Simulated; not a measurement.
**Phonons of NbZnIn in the AlB2 type**

The plan: relax NbZnIn in the AlB2 type, check its phonons, and, if the lattice is stable, compute its Eliashberg function and ρ(T).

Program: an electronic-structure code. Level of theory: DFT PBE, scalar-relativistic, plane waves, PAW. Results are calculated unless marked as measured.

This is a report of a sequence of runs, with most program output left out.

The structure was built from a prototype and need not be the compound's stable phase.

## 1. Set-up

The structure is hexagonal, space group P-6m2 (No. 187). The conventional cell has a = 4.023 Å, b = 4.023 Å, c = 4.224 Å, α = 90.00°, β = 90.00°, γ = 120.00°. Nearest to Nb lie 6 In at 3.14 Å and 6 Zn at 3.14 Å. Nearest to In lie 3 Zn at 2.32 Å and 6 Nb at 3.14 Å. Nearest to Zn lie 3 In at 2.32 Å and 6 Nb at 3.14 Å. Farther neighbours are not listed.

## 2. Relaxing cell and atoms

The structure is brought to rest under this functional.

File input.yaml:

```yaml
crystal:
  lattice:
    - [4.02273, 0.0, 0.0]
    - [-2.01136, 3.48378, 0.0]
    - [0.0, 0.0, 4.22386]
  atoms:
    - { symbol: Nb, position: [0.0, 0.0, 0.0] }
    - { symbol: In, position: [0.33333333, 0.66666667, 0.5] }
    - { symbol: Zn, position: [0.66666667, 0.33333333, 0.5] }
kpoints:
  mp_grid: { grid: [9, 9, 8] }
hamiltonian:
  xc: pbe
scf:
  occupations: { method: gaussian, width: 0.1 }
output:
  forces: true
  stress: true
  eigenvalues: true
relax:
  adjacent_minimum: "off"
  f_tol: 0.005
  max_steps: 80
  cell: { stress_tol: 0.05 }
```

Run with:

```
dft run input.yaml --threads 4 --pin off --max-ram 10240MiB --backend cpu --events-out ev --progress --plain --runs-dir out
```

Run time: 28 s. Hardware: 4 threads of Arm Neoverse V2, shared host; peak memory 0.47 GiB; 1.8 min of CPU time.

Step by step:

| step | energy less that of the first step (eV) | largest force component (eV/Å) | pressure (GPa) | volume (Å³) |
| --- | --- | --- | --- | --- |
| 1 | 0.0000 | 0.0000 | 2.99 | 59.19 |
| 2 | -0.5148 | 0.0000 | 0.41 | 58.89 |
| 3 | -0.8710 | 0.0000 | 0.26 | 57.65 |
| 4 | -1.1362 | 0.0000 | 0.62 | 56.37 |
| 5 | -1.3368 | 0.0000 | 1.21 | 55.23 |
| 6 | -1.5159 | 0.0000 | 1.26 | 54.49 |
| 7 | -1.6161 | 0.0000 | 1.94 | 53.73 |
| 8 | -1.6208 | 0.0000 | -0.02 | 54.59 |
| 9 | -1.6209 | 0.0000 | 0.00 | 54.58 |
| 10* | -1.6319 | 0.0000 | 0.33 | 54.58 |
| 11 | -1.6323 | 0.0000 | 0.03 | 54.72 |
| 12* | -1.6323 | 0.0000 | 0.03 | 54.72 |

Relaxation steps marked * repeat the geometry before them on a plane-wave basis chosen anew for their cell, so energy and pressure can jump there.

The run keeps the 12 symmetry operations that it works with, so distortions that break them were not tested.

| cell as run | before | after | change |
| --- | --- | --- | --- |
| a (Å) | 4.023 | 4.581 | +13.9 % |
| b (Å) | 4.023 | 4.581 | +13.9 % |
| c (Å) | 4.224 | 3.011 | -28.7 % |
| volume (Å³/atom) | 19.73 | 18.24 | -7.6 % |

The relaxed structure:

```
Nb In Zn
1.0
     4.58083    0.00000    0.00000
    -2.29041    3.96712    0.00000
     0.00000    0.00000    3.01110
Nb In Zn
1 1 1
Direct
  0.00000 0.00000 0.00000
  0.33333 0.66667 0.50000
  0.66667 0.33333 0.50000
```

This step gave:

```
pressure          : 0.02502 GPa
volume per atom   : 18.24 Å³
metallic on mesh  : yes
gap on the k-mesh : 0 eV
```

The largest force is now zero by symmetry and the largest stress component 0.046 GPa.

## 3. Relaxing tightly for phonons

No force is left; the cell is relaxed once more with another smearing and tight thresholds.

File input.yaml:

```yaml
crystal:
  lattice:
    - [4.5808340826, -3.2873e-06, 0.0]
    - [-2.2904141944, 3.9671203297, 0.0]
    - [0.0, 0.0, 3.011100151]
  atoms:
    - { symbol: Nb, position: [0.0, 0.0, 0.0] }
    - { symbol: In, position: [0.3333333333, 0.6666666667, 0.5] }
    - { symbol: Zn, position: [0.6666666667, 0.3333333333, 0.5] }
kpoints:
  mp_grid: { grid: [6, 6, 10] }
hamiltonian:
  xc: pbe
scf:
  occupations: { method: methfessel_paxton, width: 0.2 }
output:
  forces: true
  stress: true
  eigenvalues: true
relax:
  adjacent_minimum: "off"
  f_tol: 0.001
  max_steps: 60
  cell: { stress_tol: 0.01 }
```

Run time: 6.7 s. Hardware: 4 threads; peak memory 0.45 GiB.

The steps of the relaxation:

| step | energy less that of the first step (eV) | largest force component (eV/Å) | pressure (GPa) | volume (Å³) |
| --- | --- | --- | --- | --- |
| 1 | 0.0000 | 0.0000 | 0.06 | 54.72 |
| 2 | 0.0000 | 0.0000 | -0.22 | 54.85 |
| 3 | -0.0002 | 0.0000 | 0.04 | 54.73 |
| 4 | -0.0001 | 0.0000 | 0.00 | 54.75 |
| 5 | -0.0002 | 0.0000 | 0.00 | 54.75 |

The log counts 1 steps on a newly chosen plane-wave basis, not all of them marked here; energy and pressure can jump at such steps.

| conventional cell, symmetrised | before | after | change |
| --- | --- | --- | --- |
| a (Å) | 4.581 | 4.577 | -0.1 % |
| b (Å) | 4.581 | 4.577 | -0.1 % |
| c (Å) | 3.011 | 3.018 | +0.2 % |
| volume (Å³/atom) | 18.24 | 18.25 | +0.0 % |

The relaxed structure:

```xyz
3
Lattice="4.5768 0.0000 0.0000 -2.2884 3.9636 0.0000 0.0000 0.0000 3.0179" Properties=species:S:1:pos:R:3 pbc="T T T"
Nb    0.0000    0.0000    0.0000
In    0.0000    2.6424    1.5090
Zn    2.2884    1.3212    1.5090
```

This step gave:

- pressure: 0.001811 GPa
- volume per atom: 18.25 Å³

The largest force is now zero by symmetry and the largest stress component 0.0034 GPa, small enough for phonons.

## 4. Phonons by linear response: q 2×2×2, k 4×4×6

Before any scattering is computed, the phonons show whether the structure is a minimum.

File input.yaml:

```yaml
crystal:
  lattice:
    - [4.5767638415, -3.2844e-06, 0.0]
    - [-2.2883790764, 3.9635953961, 0.0]
    - [0.0, 0.0, 3.0179380176]
  atoms:
    - { symbol: Nb, position: [0.0, 0.0, 0.0] }
    - { symbol: In, position: [0.3333333333, 0.6666666667, 0.5] }
    - { symbol: Zn, position: [0.6666666667, 0.3333333333, 0.5] }
kpoints:
  mp_grid: { grid: [4, 4, 6] }
hamiltonian:
  xc: pbe
scf:
  occupations: { method: methfessel_paxton, width: 0.2 }
output:
  eigenvalues: true
phonons:
  method: dfpt
  qmesh: [2, 2, 2]
  temperatures: { t_max: 1000, t_step: 50 }
  qpath:
    path:
      - [[0.0, 0.0, 0.0], [0.5, 0.0, 0.0], [0.33333333, 0.33333333, 0.0], [0.0, 0.0, 0.0], [0.0, 0.0, 0.5], [0.5, 0.0, 0.5], [0.33333333, 0.33333333, 0.5], [0.0, 0.0, 0.5]]
      - [[0.5, 0.0, 0.5], [0.5, 0.0, 0.0]]
      - [[0.33333333, 0.33333333, 0.5], [0.33333333, 0.33333333, 0.0]]
    npoints: 10
```

The job ended after 36 s (4 threads; peak memory 0.59 GiB; 2.3 min of CPU time).

This step gave:

- share of imaginary modes in the plain interpolation between solved wavevectors: 0.0114
- highest frequency, solved or plainly interpolated: 222.0 cm⁻¹

Solved on the 2×2×2 mesh alone; all other wavevectors are interpolated. Phonon branches along the path, in cm⁻¹:

| point | branch 1 | branch 2 | branch 3 | branch 4 | branch 5 | branch 6 | branch 7 | branch 8 | branch 9 |
| --- | --- | --- | --- | --- | --- | --- | --- | --- | --- |
| Γ | 0 | 0 | 0 | 45 | 132 | 154 | 154 | 199 | 199 |
| halfway | -25 | 47 | 55 | 84 | 125 | 129 | 131 | 200 | 213 |
| M | -19 | 54 | 73 | 92 | 94 | 130 | 148 | 183 | 222 |
| halfway | 16 | 56 | 74 | 76 | 94 | 130 | 158 | 184 | 218 |
| K | 39 | 58 | 58 | 74 | 89 | 130 | 175 | 178 | 214 |
| halfway | -25 | 50 | 59 | 90 | 120 | 126 | 131 | 201 | 213 |
| Γ | 0 | 0 | 0 | 45 | 132 | 154 | 154 | 199 | 199 |
| halfway | 54 | 68 | 68 | 92 | 143 | 156 | 156 | 200 | 200 |
| A | 64 | 96 | 96 | 116 | 159 | 159 | 164 | 201 | 201 |
| halfway | 61 | 87 | 88 | 124 | 142 | 163 | 182 | 196 | 203 |
| L | 51 | 81 | 99 | 103 | 145 | 167 | 186 | 196 | 204 |
| halfway | 51 | 68 | 104 | 116 | 146 | 163 | 181 | 189 | 214 |
| H | 50 | 60 | 105 | 130 | 146 | 160 | 169 | 190 | 218 |
| halfway | 60 | 78 | 97 | 119 | 144 | 163 | 184 | 191 | 207 |
| A | 64 | 96 | 96 | 116 | 159 | 159 | 164 | 201 | 201 |
| jump to L | 51 | 81 | 99 | 103 | 145 | 167 | 186 | 196 | 204 |
| halfway | 52 | 67 | 79 | 114 | 126 | 136 | 164 | 190 | 216 |
| M | -19 | 54 | 73 | 92 | 94 | 130 | 148 | 183 | 222 |
| jump to H | 50 | 60 | 105 | 130 | 146 | 160 | 169 | 190 | 218 |
| halfway | 47 | 60 | 79 | 103 | 130 | 149 | 173 | 178 | 216 |
| K | 39 | 58 | 58 | 74 | 89 | 130 | 175 | 178 | 214 |

Lowest modes at the softest wavevector of the mesh. Modes at q = (0.500, 0.500, 0.000), with each element's share of the kinetic energy (negative means imaginary):

| mode | frequency (cm⁻¹) | Nb % | In % | Zn % |
| --- | --- | --- | --- | --- |
| 1 | -19.2 | 49 | 44 | 8 |
| 2 | 54.5 | 2 | 11 | 88 |
| 3 | 73.2 | 2 | 86 | 12 |
| 4 | 92.1 | 40 | 15 | 45 |
| 5 | 94.0 | 54 | 32 | 14 |
| 6 | 129.9 | 96 | 3 | 0 |

Displacements in mode 1 (-19.2 cm⁻¹), the largest set to 1, in the home cell:
```
Nb1  0.58  1.00  0.00
In2  0.49  0.85  0.00
Zn3 -0.27 -0.47  0.00
```

Displacements in mode 6 (129.9 cm⁻¹), the largest set to 1, in the home cell:
```
Nb1  0.00  0.00  1.00
In2  0.00  0.00 -0.17
Zn3  0.00  0.00 -0.08
```

Among the solved wavevectors the lowest mode, translations apart, is -19.2 cm⁻¹, imaginary.

## 5. Lattice stability: q 3×3×2, k 6×6×8

An imaginary mode on so few k-points may come from the sampling, so the phonons are repeated with another q and k mesh.

Changes to input.yaml since step 4:

```diff
@@ -10,3 +10,3 @@
 kpoints:
-  mp_grid: { grid: [4, 4, 6] }
+  mp_grid: { grid: [6, 6, 8] }
 hamiltonian:
@@ -19,3 +19,3 @@
   method: dfpt
-  qmesh: [2, 2, 2]
+  qmesh: [3, 3, 2]
   temperatures: { t_max: 1000, t_step: 50 }
```

Elapsed: 2.7 min, on 4 threads; peak memory 0.98 GiB; 10 min of CPU time.

This step gave:

- share of imaginary modes in the plain interpolation between solved wavevectors: 0.0083
- highest frequency, solved or plainly interpolated: 223.2 cm⁻¹

Solved on the 3×3×2 mesh alone; all other wavevectors are interpolated. The phonon branches at the labelled points (cm⁻¹):

| point | branch 1 | branch 2 | branch 3 | branch 4 | branch 5 | branch 6 | branch 7 | branch 8 | branch 9 |
| --- | --- | --- | --- | --- | --- | --- | --- | --- | --- |
| Γ | 0 | 0 | 0 | 48 | 128 | 153 | 153 | 201 | 201 |
| halfway | 20 | 48 | 56 | 77 | 130 | 132 | 134 | 201 | 214 |
| M | 37 | 53 | 73 | 86 | 106 | 129 | 146 | 181 | 223 |
| halfway | -29 | 54 | 73 | 75 | 98 | 128 | 156 | 184 | 220 |
| K | -55 | 56 | 64 | 73 | 90 | 126 | 175 | 177 | 216 |
| halfway | -11 | 51 | 60 | 90 | 119 | 130 | 134 | 201 | 215 |
| Γ | 0 | 0 | 0 | 48 | 128 | 153 | 153 | 201 | 201 |
| halfway | 57 | 70 | 70 | 98 | 144 | 161 | 161 | 202 | 202 |
| A | 66 | 95 | 95 | 133 | 163 | 171 | 171 | 202 | 202 |
| halfway | 66 | 88 | 92 | 130 | 146 | 171 | 187 | 197 | 205 |
| L | 60 | 82 | 103 | 108 | 146 | 167 | 189 | 198 | 207 |
| halfway | 59 | 70 | 106 | 120 | 148 | 158 | 183 | 191 | 217 |
| H | 58 | 64 | 105 | 136 | 148 | 151 | 172 | 192 | 222 |
| halfway | 65 | 80 | 100 | 125 | 149 | 168 | 189 | 191 | 209 |
| A | 66 | 95 | 95 | 133 | 163 | 171 | 171 | 202 | 202 |
| jump to L | 60 | 82 | 103 | 108 | 146 | 167 | 189 | 198 | 207 |
| halfway | 54 | 69 | 79 | 116 | 133 | 136 | 163 | 190 | 218 |
| M | 37 | 53 | 73 | 86 | 106 | 129 | 146 | 181 | 223 |
| jump to H | 58 | 64 | 105 | 136 | 148 | 151 | 172 | 192 | 222 |
| halfway | 40 | 64 | 80 | 91 | 131 | 149 | 173 | 179 | 219 |
| K | -55 | 56 | 64 | 73 | 90 | 126 | 175 | 177 | 216 |

Lowest modes at the softest wavevector of the mesh. The modes at q = (-0.333, -0.333, 0.000) (shares of kinetic energy by element, %) (negative means imaginary):

| mode | frequency (cm⁻¹) | Nb % | In % | Zn % |
| --- | --- | --- | --- | --- |
| 1 | -55.4 | 69 | 31 | 0 |
| 2 | 55.5 | 0 | 0 | 100 |
| 3 | 63.8 | 0 | 57 | 43 |
| 4 | 73.3 | 0 | 100 | 0 |
| 5 | 90.5 | 80 | 0 | 20 |
| 6 | 126.0 | 100 | 0 | 0 |

Displacements in mode 1 (-55.4 cm⁻¹), the largest set to 1, in the home cell (x, y, z of the real part, then of the imaginary part):
```
Nb1 -0.71  0.71  0.00 -0.71 -0.71  0.00
In2  0.43  0.43  0.00  0.43 -0.43  0.00
Zn3  0.00  0.00  0.00  0.00  0.00  0.00
```

Displacements in mode 2 (55.5 cm⁻¹), the largest set to 1, in the home cell:
```
Nb1  0.00  0.00  0.00
In2  0.00  0.00  0.00
Zn3  0.00  0.00 -1.00
```

The modes has structure finer than the step of the table below, so its rows give means over 10 cm⁻¹, whole bins alone (the curve runs from -65.4 to 240 cm⁻¹). Peaks (cm⁻¹: height): In 68.9: 0.0415, 111.1: 0.0247, 147.6: 0.0159, 201.3: 0.0241, 216.7: 0.0318; Nb 111.1: 0.0225, 128.4: 0.0633, 187.9: 0.0165; Zn 55.5: 0.0583, 145.7: 0.0197, 201.3: 0.0325, 216.7: 0.0394.

Phonopy on the run's constants, 15x15x19 mesh, Gaussian sigma 2.2 cm⁻¹. Modes against wavenumber; means over each step; values in 1/cm⁻¹/cell:

| wavenumber (cm⁻¹) | In | Nb | Zn |
| --- | --- | --- | --- |
| -60 | 1.5e-5 | 3.3e-5 | 0 |
| -50 | 2.8e-4 | 5.6e-4 | 1.8e-5 |
| -40 | 5.4e-4 | 9.0e-4 | 9.8e-5 |
| -30 | 6.6e-4 | 9.1e-4 | 1.8e-4 |
| -20 | 5.7e-4 | 7.1e-4 | 2.3e-4 |
| -10 | 6.0e-4 | 6.4e-4 | 2.7e-4 |
| 0 | 2.1e-4 | 2.5e-4 | 1.3e-4 |
| 10 | 0.00153 | 0.00131 | 6.6e-4 |
| 20 | 0.00249 | 0.00193 | 0.00139 |
| 30 | 0.00417 | 0.00316 | 0.00267 |
| 40 | 0.00470 | 0.00353 | 0.00567 |
| 50 | 0.00748 | 0.00478 | 0.0320 |
| 60 | 0.0166 | 0.00650 | 0.0513 |
| 70 | 0.0356 | 0.00970 | 0.0201 |
| 80 | 0.0223 | 0.00831 | 0.0101 |
| 90 | 0.0189 | 0.0111 | 0.00756 |
| 100 | 0.0160 | 0.0139 | 0.00474 |
| 110 | 0.0205 | 0.0194 | 0.00573 |
| 120 | 0.0104 | 0.0175 | 0.00441 |
| 130 | 0.0103 | 0.0488 | 0.00911 |
| 140 | 0.0121 | 0.0331 | 0.0137 |
| 150 | 0.0128 | 0.0300 | 0.0160 |
| 160 | 0.00717 | 0.0256 | 0.00759 |
| 170 | 0.00684 | 0.0188 | 0.00368 |
| 180 | 0.0102 | 0.00960 | 0.00782 |
| 190 | 0.0191 | 0.0137 | 0.0197 |
| 200 | 0.0206 | 0.00669 | 0.0281 |
| 210 | 0.0178 | 0.00374 | 0.0233 |
| 220 | 0.0191 | 0.00481 | 0.0234 |
| 230 | 2.5e-4 | 8.1e-5 | 2.9e-4 |

No LO-TO term; unit eigenvectors of the mass-weighted matrix. The modes at Γ (shares of kinetic energy by element, %):

| mode | frequency (cm⁻¹) | symmetry | Nb % | In % | Zn % |
| --- | --- | --- | --- | --- | --- |
| 1 | 0.0 | unnamed | 34 | 42 | 24 |
| 2 | 0.0 | unnamed | 34 | 42 | 24 |
| 3 | 0.0 | unnamed | 34 | 42 | 24 |
| 4 | 47.5 | A2'' | 1 | 30 | 69 |
| 5 | 128.5 | A2'' | 65 | 28 | 7 |
| 6 | 152.6 | E' | 64 | 13 | 22 |
| 7 | 152.6 | E' | 64 | 13 | 22 |
| 8 | 201.2 | E' | 2 | 45 | 54 |
| 9 | 201.2 | E' | 2 | 45 | 54 |

Displacements in mode 4 (47.5 cm⁻¹), the largest set to 1:
```
Nb1  0.00  0.00 -0.09
In2  0.00  0.00 -0.49
Zn3  0.00  0.00  1.00
```

Displacements in mode 9 (201.2 cm⁻¹), the largest set to 1:
```
Nb1  0.15  0.00  0.00
In2 -0.69  0.00  0.00
Zn3  1.00  0.00  0.00
```

Among the solved wavevectors the lowest mode, translations apart, is -55.4 cm⁻¹, imaginary.

## 6. Phonons by linear response: Fermi–Dirac smearing of 0.3 eV

The phonons are repeated on the same meshes with a wide Fermi–Dirac smearing, to see whether the soft mode comes from sharp features of the Fermi surface.

Changes to input.yaml since step 5:

```diff
@@ -14,3 +14,3 @@
 scf:
-  occupations: { method: methfessel_paxton, width: 0.2 }
+  occupations: { method: fermi_dirac, width: 0.3 }
 output:
```

The job ended after 2.9 min (4 threads; peak memory 1 GiB).

Numbers from this step:

| Item | Value |
| --- | --- |
| zero point energy | 0.07158 eV/cell |
| share of imaginary modes in the plain interpolation between solved wavevectors | 0 |
| highest frequency, solved or plainly interpolated | 222.5 cm⁻¹ |
| Debye temperature (second moment) | 258 K |

Solved on the 3×3×2 mesh alone; all other wavevectors are interpolated. The phonon branches at the labelled points (cm⁻¹):

| point | branch 1 | branch 2 | branch 3 | branch 4 | branch 5 | branch 6 | branch 7 | branch 8 | branch 9 |
| --- | --- | --- | --- | --- | --- | --- | --- | --- | --- |
| Γ | 0 | 0 | 0 | 47 | 126 | 153 | 153 | 206 | 206 |
| halfway | 34 | 48 | 54 | 87 | 125 | 132 | 136 | 204 | 216 |
| M | 53 | 53 | 72 | 108 | 112 | 123 | 151 | 186 | 222 |
| halfway | 54 | 57 | 72 | 91 | 116 | 122 | 161 | 187 | 219 |
| K | 56 | 70 | 70 | 72 | 116 | 120 | 177 | 181 | 216 |
| halfway | 38 | 50 | 58 | 96 | 124 | 126 | 136 | 203 | 216 |
| Γ | 0 | 0 | 0 | 47 | 126 | 153 | 153 | 206 | 206 |
| halfway | 51 | 67 | 67 | 101 | 144 | 155 | 155 | 204 | 204 |
| A | 57 | 94 | 94 | 140 | 158 | 158 | 162 | 202 | 202 |
| halfway | 60 | 88 | 96 | 126 | 147 | 157 | 180 | 196 | 205 |
| L | 58 | 82 | 105 | 106 | 146 | 152 | 184 | 194 | 208 |
| halfway | 58 | 73 | 104 | 119 | 146 | 147 | 182 | 185 | 215 |
| H | 57 | 67 | 102 | 131 | 141 | 148 | 171 | 186 | 219 |
| halfway | 60 | 82 | 103 | 120 | 148 | 155 | 182 | 192 | 208 |
| A | 57 | 94 | 94 | 140 | 158 | 158 | 162 | 202 | 202 |
| jump to L | 58 | 82 | 105 | 106 | 146 | 152 | 184 | 194 | 208 |
| halfway | 56 | 73 | 85 | 116 | 129 | 137 | 163 | 190 | 217 |
| M | 53 | 53 | 72 | 108 | 112 | 123 | 151 | 186 | 222 |
| jump to H | 57 | 67 | 102 | 131 | 141 | 148 | 171 | 186 | 219 |
| halfway | 52 | 68 | 87 | 103 | 126 | 152 | 172 | 177 | 217 |
| K | 56 | 70 | 70 | 72 | 116 | 120 | 177 | 181 | 216 |

Lowest modes at the softest wavevector of the mesh. The modes at q = (-0.333, 0.333, 0.000) (shares of kinetic energy by element, %):

| mode | frequency (cm⁻¹) | Nb % | In % | Zn % |
| --- | --- | --- | --- | --- |
| 1 | 43.7 | 33 | 48 | 19 |
| 2 | 50.9 | 2 | 10 | 88 |
| 3 | 63.5 | 12 | 79 | 10 |
| 4 | 105.9 | 51 | 44 | 6 |
| 5 | 122.6 | 55 | 11 | 34 |
| 6 | 123.9 | 86 | 12 | 2 |

Displacements in mode 1 (43.7 cm⁻¹), the largest set to 1, in the home cell (x, y, z of the real part, then of the imaginary part):
```
Nb1  0.52  0.90  0.00 -0.12 -0.21  0.00
In2  0.58  1.00  0.00  0.02  0.03  0.00
Zn3 -0.12 -0.20  0.00 -0.47 -0.81  0.00
```

Displacements in mode 5 (122.6 cm⁻¹), the largest set to 1, in the home cell (x, y, z of the real part, then of the imaginary part):
```
Nb1  0.50  0.86  0.00 -0.29 -0.50  0.00
In2 -0.23 -0.39  0.00 -0.06 -0.10  0.00
Zn3  0.46  0.79  0.00  0.29  0.50  0.00
```

Among the solved wavevectors the lowest mode, translations apart, is 43.7 cm⁻¹, so these are real on this k mesh. This mesh lacks the wavevector at which the coarser one was unstable.

## 7. Summary of results

```json
{"phonon run of the rows without a label of their own": "PBE, q 3×3×2, k 6×6×8", "softest mode on the q mesh": "-55.4 cm⁻¹ at q = (-0.333, -0.333, 0)", "highest frequency, solved or plainly interpolated": "223 cm⁻¹"}
```

**Reading.** The lattice is dynamically unstable at this level: a mode at q = (-0.333, -0.333, 0) is imaginary, 55.4i cm⁻¹, so no harmonic coupling constant or resistivity is defined for this structure. These meshes are coarse, and single modes of a metal can move by tens of cm⁻¹ with the k mesh. The coarser mesh found an imaginary mode at another wavevector, which this mesh lacks. The phonon runs are not spin-polarised. The structure was built by hand as an ordered model, and its stability against other phases was not tested.

[Logs are printed without paths, hosts, clocks, repeated set-up lines and the standing remarks that a program may print on its own settings, such as how far it seeks lower states.]

[Hosts, paths, dates, database ids (printed as entryN), source tags and the programs' standing remarks are cut or masked in the printed files.]
